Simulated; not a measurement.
# Thickness series of a TaN/AlN/TaC junction, part 3 of 7

Wanted: T(E), the conductance and its decay constant for TaN/AlN/TaC. The lower electrode is TaN rock salt(111), the upper one TaC rock salt(111); the barrier is AlN zinc blende(111) (whole bilayers). In the first transport cell, after relaxation, the nearest pair of electrode and barrier is Ta–N at 2.06 Å, along the normal, at the lower face and C–Al at 1.99 Å, along the normal, at the upper one. All share a net of side 3.118 Å, which strains the lower electrode by -0.2 %, the upper one by -1.6 % and the barrier by +0.2 %, against typed lattice constants near PBE's. The first steps treat the bulk electrodes alone.

PBE DFT, plane waves, PAW files (the session's first sound run).

So far. Step 4 (Relaxing the interfaces): The largest force component on a free atom ends at 0.037 eV/Å. The work functions of the outer faces are 5.65 and 4.95 eV.

### Step 5. T(E) of the junction

This step: PBE DFT, plane waves, PAW files; ballistic transmission by layer matching between semi-infinite leads.

System of this step: TaN/AlN/TaC. The cell holds 36 atoms: 15 Ta, 10 N, 3 Al and 8 C. Cell: a = 3.118 Å, b = 3.118 Å, c = 59.762 Å, α = 90.0°, β = 90.0°, γ = 120.0°. Regions: left electrode, 15 atoms (8 Ta and 7 N); barrier, 6 atoms (3 N and 3 Al); right electrode, 15 atoms (8 C and 7 Ta). Vacuum lies along c.

The relaxed core is set between ideal electrode layers (this cell holds 6 atomic planes between the electrodes; where that differs from the relaxed slab, whole periods were copied in or cut out without a new relaxation), which the solver continues as semi-infinite leads. A wide energy window on a coarse mesh (12×12) shows where the Fermi level lies against the barrier's bands; the projected density of states shows how far the metals' states reach in.

input.yaml

```yaml
crystal:
  lattice:
    - [3.118, 0.0, 0.0]
    - [-1.559, 2.700267209, 0.0]
    - [0.0, 0.0, 59.7623962271]
  atoms:
    - { symbol: Ta, position: [0.33333333, 0.66666667, 0.1171305109] }
    - { symbol: "N", position: [0.66666667, 0.33333333, 0.1384957904] }
    - { symbol: Ta, position: [0.0, 0.0, 0.15986107] }
    - { symbol: "N", position: [0.33333333, 0.66666667, 0.1812263495] }
    - { symbol: Ta, position: [0.66666667, 0.33333333, 0.2025916291] }
    - { symbol: "N", position: [0.0, 0.0, 0.2239569086] }
    - { symbol: Ta, position: [0.33333333, 0.66666667, 0.2453221882] }
    - { symbol: "N", position: [0.66666667, 0.33333333, 0.2666874677] }
    - { symbol: Ta, position: [0.0, 0.0, 0.2880527473] }
    - { symbol: "N", position: [0.33333333, 0.66666667, 0.3094180268] }
    - { symbol: Ta, position: [0.66666667, 0.33333333, 0.3307833064] }
    - { symbol: "N", position: [0.0, 0.0, 0.3521485859] }
    - { symbol: Ta, position: [0.33333333, 0.66666667, 0.3735138655] }
    - { symbol: "N", position: [0.66666667, 0.33333333, 0.394879145] }
    - { symbol: Ta, position: [0.0, 0.0, 0.4176644071] }
    - { symbol: "N", position: [0.0, 0.0, 0.4520864216] }
    - { symbol: Al, position: [0.33333333, 0.66666667, 0.462236596] }
    - { symbol: "N", position: [0.33333333, 0.66666667, 0.4939100175] }
    - { symbol: Al, position: [0.66666667, 0.33333333, 0.5048543423] }
    - { symbol: "N", position: [0.66666667, 0.33333333, 0.5364253651] }
    - { symbol: Al, position: [0.0, 0.0, 0.5474349994] }
    - { symbol: C, position: [0.0, 0.0, 0.5807164498] }
    - { symbol: Ta, position: [0.33333333, 0.66666667, 0.5988021856] }
    - { symbol: C, position: [0.66666667, 0.33333333, 0.6206535167] }
    - { symbol: Ta, position: [0.0, 0.0, 0.6425048477] }
    - { symbol: C, position: [0.33333333, 0.66666667, 0.6643561787] }
    - { symbol: Ta, position: [0.66666667, 0.33333333, 0.6862075098] }
    - { symbol: C, position: [0.0, 0.0, 0.7080588408] }
    - { symbol: Ta, position: [0.33333333, 0.66666667, 0.7299101719] }
    - { symbol: C, position: [0.66666667, 0.33333333, 0.7517615029] }
    - { symbol: Ta, position: [0.0, 0.0, 0.7736128339] }
    - { symbol: C, position: [0.33333333, 0.66666667, 0.795464165] }
    - { symbol: Ta, position: [0.66666667, 0.33333333, 0.817315496] }
    - { symbol: C, position: [0.0, 0.0, 0.8391668271] }
    - { symbol: Ta, position: [0.33333333, 0.66666667, 0.8610181581] }
    - { symbol: C, position: [0.66666667, 0.33333333, 0.8828694891] }
kpoints:
  mp_grid: { grid: [12, 12, 1] }
scf:
  occupations: { method: fermi_dirac, width: 0.1 }
  max_iter: 150
hamiltonian:
  xc: pbe
output:
  transmission:
    kmesh: [12, 12]
    e_range: [-2, 3]
    de: 0.1
    leads: [[6, 8], [28, 30]]
  dos: { projected: true, e_range: [-6, 5], de: 0.05 }
  write_potential: true
  write_density: true
  volumetric_format: npy
  elf: true
```

The run is started by

```console
$ dft run input.yaml --threads 4 --pin off --max-ram 12288MiB --backend cpu --events-out ev --progress --plain --runs-dir out
```

Numbers of over 12 decimals in the logs are rounded to 6 here.

Output:

```text
[...]
Crystal: 36 atoms, lattice volume = 503.166 Å³
Basis set: ecut = 420 eV, 9763 PW (Γ)
Bands: 179, of which v1, the nominal top of the filled ones, is band 143 counted from 1 (142 counted from 0)
Symmetry: 6 space group operations
[...]
k-points: 19 of 144 (time reversal used)
[...]
SCF iter   1: F=—  HF=-156466.032977 eV  |F-HF|=—  |Δ(HF+E_count)|=         —  Δρ=1.42e-2  dr2=6.34e1  ethr=1.77e-3  ⟨swp⟩=8.0  Hψ=16309  notcnv=0  defer=13
[...]
SCF iter  10: F=-156465.442704 eV  HF=-156465.442704 eV  |F-HF|=8.44e-9  |Δ(HF+E_count)|=   6.05e-9  Δρ=9.51e-7  dr2=1.26e-8  ethr=3.50e-11  ⟨swp⟩=12.8  Hψ=10524  notcnv=0
SCF 1 converged in 10 iterations: F = -156465.442704 eV  dr2 = 1.26e-8
[...]
transmission: 101 of 1007 steps passed
transmission: 203 of 1007 steps passed
[...]
transmission: 1007 of 1007 steps passed
WARN: The output density's exchange-correlation potential varies sharply where the density is thin. Do not read a vacuum level from v_tot or v_xc, or from such a field of the output density. On a cell that repeats whose density bears no net charge and no dipole along the vacuum's axis use v_es (v_loc + v_h of the components); under efield.dipole_correction with no amplitude use v_es + v_field, which holds any externa [...]
SCF converged after 10 iterations
Free energy (F): -156465.442704 eV
[...]
Internal energy: -156464.991413 eV  (E = F + TS)
E sigma→0 (E₀):  -156465.217059 eV
Entropy (-TS):   -0.451291 eV (-12.536 meV/atom)
Fermi energy:    13.151740 eV
[...]
--- Band table (eV; the first three rows and the last of 19) ---
  k-point 0: bands = [... 139 lower, 12.1730, 12.6349, 12.7163, 12.7915, 12.7915, 12.8480, 12.8480, 12.8862, ... 32 higher]
  k-point 1: bands = [... 139 lower, 12.3162, 12.3793, 12.4099, 12.4454, 12.6350, 12.8828, 12.9666, 13.0140, ... 32 higher]
  k-point 2: bands = [... 139 lower, 12.3696, 12.3860, 12.5108, 12.6524, 12.8914, 12.9660, 12.9939, 13.0634, ... 32 higher]
  k-point 18: bands = [... 139 lower, 12.8875, 12.9302, 13.3077, 13.6389, 13.6850, 13.8186, 14.1157, 14.1168, ... 32 higher]
--- Transmission ---
  basis      : 73 plane waves across, 53 finite elements along
  points     : 19, standing for a mesh of 12 x 12
  energies   : 51 from -2.000000 to 3.000000 eV about the Fermi level, 0.100000 eV apart; the leads are filled to 0.000000 eV, and channels, transmission and decay are at 0.000000 eV
  crystal 0  : Ta1N1, at the sites [6, 8], period 2.5537 Å, over 17.88 Å; its Hamiltonian steps by up to 17.9 meV
    offset         : up to 0.0000 Å between an atom of the period and one for which it stands
    channels       : 1.875000e0 a spin
    conductance    : none, the energies end too early or step too widely for 300 K: set another output.transmission.e_range or a lower de, or, where they end at an eighth of basis.ecutwfc, a higher one
    slowest decay  : 0.0270 /Å at (0.3333, 0.3333)
  crystal 1  : Ta1C1, at the sites [28, 30], period 2.6118 Å, over 18.28 Å; its Hamiltonian steps by up to 17.4 meV
[...]
channels       : 1.208333e0 a spin
[...]
slowest decay  : 0.3023 /Å at (0.3333, 0.3333)
  junction   : crystal 0 to crystal 1, 17.09 to 43.50 Å
    transmission   : 2.071098e-3 a spin
[...]
```

Run time: 2.6 min. Hardware: 4 threads of Intel Xeon Platinum 8259CL at 2.50GHz (Skylake/Cascade Lake), shared host; peak memory 3.2 GiB.

This step gave:

```yaml
free_energy: -156465.4427 eV
fermi_energy: 13.15 eV
level_to_which_the_leads_are_filled: 0 eV from the Fermi level
transmission_at_the_fermi_level_a_spin_zone_mean: 0.002071
channels_of_the_lower_lead: 1.875
channels_of_the_upper_lead: 1.208
potential_step_in_the_lower_lead: 17.9 meV
potential_step_in_the_upper_lead: 17.4 meV
```

One spin. Table of transmission, zone mean by energy, zero at the Fermi level:

energy (eV), transmission, zone mean and a bar:
```
    -2.00     0.0020 #
    -1.90     0.0008 
    -1.70     0.0007 
    -1.60     0.0004 
    -1.50     0.0003 
    -1.30     0.0004 
    -1.20     0.0026 #
    -1.10     0.0022 #
    -0.90     0.0015 
    -0.80     0.0023 #
    -0.60     0.0016 #
    -0.50     0.0017 #
    -0.40     0.0025 #
    -0.20     0.0025 #
    -0.10     0.0018 #
     0.00     0.0021 #
     0.20     0.0025 #
     0.30     0.0010 
     0.40     0.0008 
     0.60     0.0008 
     0.70     0.0007 
     0.80     0.0007 
     1.00     0.0006 
     1.10     0.0006 
     1.20     0.0008 
     1.40     0.0011 
     1.50     0.0019 #
     1.60     0.0011 
     1.80     0.0012 
     1.90     0.0012 
     2.10     0.0017 #
     2.20     0.0024 #
     2.30     0.0031 #
     2.50     0.0061 ##
     2.60     0.0115 #####
     2.70     0.0172 #######
     2.90     0.0630 ##########################
     3.00     0.0726 ##############################
```

One spin. Open channels, zone mean against energy, zero at the Fermi level:

```
energy (eV)  lower lead  upper lead
      -2.00        1.12       0.333
      -1.80        1.25       0.438
      -1.50        1.33       0.576
      -1.30        1.42       0.618
      -1.00        1.54       0.896
      -0.80        1.54       0.938
      -0.60        1.58        1.06
      -0.30        1.88        1.17
      -0.10        1.88        1.21
       0.00        1.88        1.21
       0.10        1.93        1.29
       0.40        1.85        1.29
       0.60        2.01        1.38
       0.90        2.39        1.60
       1.10        2.39        1.76
       1.30        2.60        1.93
       1.60        2.81        1.64
       1.80        3.23        1.85
       2.00        3.15        2.06
       2.30         2.5        2.39
       2.50        2.54        2.39
       2.80        2.21        2.12
       3.00        2.33        1.83
```

Transmission over k1 and k2. At 0.0000 eV from the Fermi level.

Ten even steps from '0' (0.00 × 1e-3) to '9' (8.18 × 1e-3):
```
175005711221
559101955202
001100110022
500000000051
151002200151
079102920197
115100220015
515000000000
022001100110
520255910195
112211750057
015051015051
```
Columns: k1 (b1) from -0.5 to 0.417; rows upwards: k2 (b2) from -0.5 to 0.417.

Open channels of the lower lead over k1 and k2. At 0.0000 eV from the Fermi level.

Ten even steps from '0' (0.00) to '9' (3.00):
```
336666333663
363636363606
666999966666
363999993633
366999999663
333999999933
336699999966
333639999936
666666999966
360636363636
336633366663
333633333633
```
Columns: k1 (b1) from -0.5 to 0.417; rows upwards: k2 (b2) from -0.5 to 0.417.

Open channels of the upper lead over k1 and k2. At 0.0000 eV from the Fermi level.

Ten even steps from '0' (0.00) to '9' (3.00):
```
333663333333
333333333303
663333336633
363363633633
333336633333
333366966333
333333663333
333633636336
633663333336
330333333333
333333336633
333633333633
```
Columns: k1 (b1) from -0.5 to 0.417; rows upwards: k2 (b2) from -0.5 to 0.417.

Projected DOS an atom over height of the atomic layer and energy from the Fermi level. Layers: Ta N Ta N Ta N Ta N Ta N Ta N Ta N Ta N Al N Al N Al C Ta C Ta C Ta C Ta C Ta C Ta C Ta C; projections on atoms miss part of the total, and the computed bands can run out at the top of the range; a column is the mean of 3 neighbouring layers, the last of those left over.

Ten even steps from '_' (0.01 states/eV) to '@' (1.81 states/eV), each cell a mean:
```
++--++--**____::==::==::
##==**==++____::--::--::
**--**--==____..::..::..
++::==--==____..::..::..
==::--::--____..::..::..
--..::..--____..::..::..
--..::..--______......--
==..::..--______......--
--..::..::____::....::--
::......::____==....__::
::__......____::____..::
::........__....______..
..__..__..::----__..__..
..______..--==--__....--
____..__..++--........::
__________==..::........
________..++::--::::::::
__________--..==----====
__________::..++%%**##--
__..__....--..--##@@##::
..::..::::::..::::::::::
----::::--::::..........
```
Columns: height of the atomic layer (Å) from 8.28 to 51.5 (not evenly spaced); rows upwards: energy from the Fermi level (eV) from -6 to 2.65.

Valence density in the ca plane at fractional y = 0.000, with atoms of Ta and N and Al and C within 0.2 Å of it. It is the smooth field of the valence electrons, not physical close to the nuclei.

Values in e/Å³, 5 rows by 16 columns, each cell a mean:
```
1.0 2.3 0.5 0.1 0.1 0.1 0.2 0.1 0.7 1.3 0.3 0.3 2.8 2.3 0.2 0.3
0.2 0.4 0.2 0.2 0.3 0.1 0.3 0.2 0.2 0.5 0.5 0.4 0.6 0.5 0.4 0.5
0.1 0.2 0.1 0.4 0.5 0.2 0.4 0.2 0.1 0.3 0.7 0.5 0.3 0.4 0.5 0.7
0.4 0.8 0.3 0.2 0.2 0.1 0.3 0.2 0.3 0.7 0.4 0.3 1.1 0.9 0.3 0.4
1.4 2.9 0.6 0.1 0.1 0.1 0.1 0.1 0.9 1.5 0.3 0.3 3.2 2.7 0.2 0.3
```
Columns run along c (16.0 Å, from fractional 0.43 to 0.70 of the cell), rows up along a (3.1 Å). Atoms in or near the plane, at fractional coordinates: N at (0.45, 0.00), Al at (0.55, 0.00), C at (0.58, 0.00), Ta at (0.64, 0.00).

Electrostatic potential energy in the ca plane at fractional y = 0.000, with atoms of Ta and N and Al and C within 0.2 Å of it. With pseudopotentials it is smooth inside the atoms' cores, unlike the true potential.

Values in eV, 5 rows by 16 columns, each cell a mean:
```
 10 -11  -8  11   8 -32 -21 -11  -4  16  15  13   9   1   4 -21
  1   7   6   1  10   1   5  12   8  13  11  10  14   7  13  13
 -5   5   4  -5  10  11  12  13   4  12   8   7  15  13  15  14
  5   6   6   5  10  -8  -2   9   8  14  13  11  13   3  10   8
 12 -20 -15  12   7 -39 -27 -21 -11  16  15  14   8   3   2 -35
```
Columns run along c (16.0 Å, from fractional 0.32 to 0.59 of the cell; values clipped at the 3rd and 97th percentile), rows up along a (3.1 Å). Atoms in or near the plane, at fractional coordinates: N at (0.35, 0.00), Ta at (0.42, 0.00), N at (0.45, 0.00), Al at (0.55, 0.00), C at (0.58, 0.00).

ELF in the ca plane at fractional y = 0.000, with atoms of Ta and N and Al and C within 0.2 Å of it. It is the smooth field of the valence electrons, not physical close to the nuclei.

Ten even steps from '0' (0.00) to '9' (0.79), each cell a mean:
```
00000000000024689987532268477222236976973222
00000000000013466543223236873232223799842223
00000000000012343222225532223553122245322225
00000000000001232234227863235773244222234226
00000000000001333233226752224763243233234226
00000000000012455432124423542343222478522224
00000000000013578765332258885222225999962222
00000000000024689998632276168322237942984222
```
Columns run along c (16.0 Å, from fractional 0.00 to 0.27 of the cell), rows up along a (3.1 Å). Atoms in or near the plane, at fractional coordinates: Ta at (0.16, 0.00), N at (0.22, 0.00).

At the Fermi level the transmission is 0.0021, as a zone mean for one spin on this coarse mesh. At the Fermi level the layers of this cell's barrier hold from 0.0054 to 0.069 states an eV and atom. In the worse lead the potential repeats within 18 meV, which the program lets pass.

(Part 3 of 7 ends here.)

[Logs are printed without paths, hosts, clocks, repeated set-up lines and the standing remarks that a program may print on its own settings, such as how far it seeks lower states.]

[Hosts, paths, dates, database ids (printed as entryN), source tags and the programs' standing remarks are cut or masked in the printed files.]
